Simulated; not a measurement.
# Calculated records

```cif
data_hf2ccl2
_symmetry_space_group_name_H-M 'P 1'
_symmetry_Int_Tables_number 1
_cell_length_a 3.3883
_cell_length_b 3.3883
_cell_length_c 32.9363
_cell_angle_alpha 90.000
_cell_angle_beta 90.000
_cell_angle_gamma 120.000
_cell_volume 327.48
loop_
_atom_site_label
_atom_site_type_symbol
_atom_site_fract_x
_atom_site_fract_y
_atom_site_fract_z
_atom_site_occupancy
Cl1 Cl 0.33333 0.66667 0.27325 1
Hf2 Hf 0.66667 0.33333 0.32731 1
C3 C 0.00000 0.00000 0.36258 1
Hf4 Hf 0.33333 0.66667 0.39787 1
Cl5 Cl 0.66667 0.33333 0.45187 1
Cl6 Cl 0.33333 0.66667 0.54813 1
Hf7 Hf 0.66667 0.33333 0.60213 1
C8 C 0.00000 0.00000 0.63742 1
Hf9 Hf 0.33333 0.66667 0.67269 1
Cl10 Cl 0.66667 0.33333 0.72675 1
_calc_subject 'Hf2CCl2 MXene bilayer (AA) in a perpendicular field'
_calc_method 'plane-wave DFT, r2SCAN-D4, built-in PAW (and 2 further levels or steps)'
_calc_program 'unnamed code'
_calc_settings_of_one_run 'cutoff 500 eV, 18×18×1 k-mesh, Fermi-Dirac occupations, smearing width 0.05 eV, 2 layers, stack Hf2CCl2 MXene bilayer (AA), PAW set soft 2'
_calc_cost '11 runs, 28 min in all on 4 threads of Arm Neoverse V1, shared host (the runs of this entry)'
_calc_notes 'The program’s warnings: xc potential rough in thin density. There is no gap over 0.03 eV, with or without the field. The main runs have no spin polarisation; a magnetic state could lie lower and would change these results. Spin-orbit coupling is left out, which matters for the bands of elements this heavy. The MXene’s terminations sit over the metal atoms of its far layer; the site over carbon or nitrogen, which some compounds prefer, was not run.'
_calc_gap_without_field 'none'
_calc_work_function_upper_face '3.80 eV'
_calc_equivalent_conductor_thickness_atoms_held '16.1 Å'
_calc_equivalent_conductor_thickness_atoms_relaxed '16.2 Å'
```

[Logs are printed without paths, hosts, clocks, repeated set-up lines and the standing remarks that a program may print on its own settings, such as how far it seeks lower states.]

[Hosts, paths, dates, database ids (printed as entryN), source tags and the programs' standing remarks are cut or masked in the printed files.]

[Maps of the electrostatic potential energy from the program leave out the sawtooth potential of an applied field or a dipole correction, so their vacuum need not be flat; planar profiles and work functions include it.]
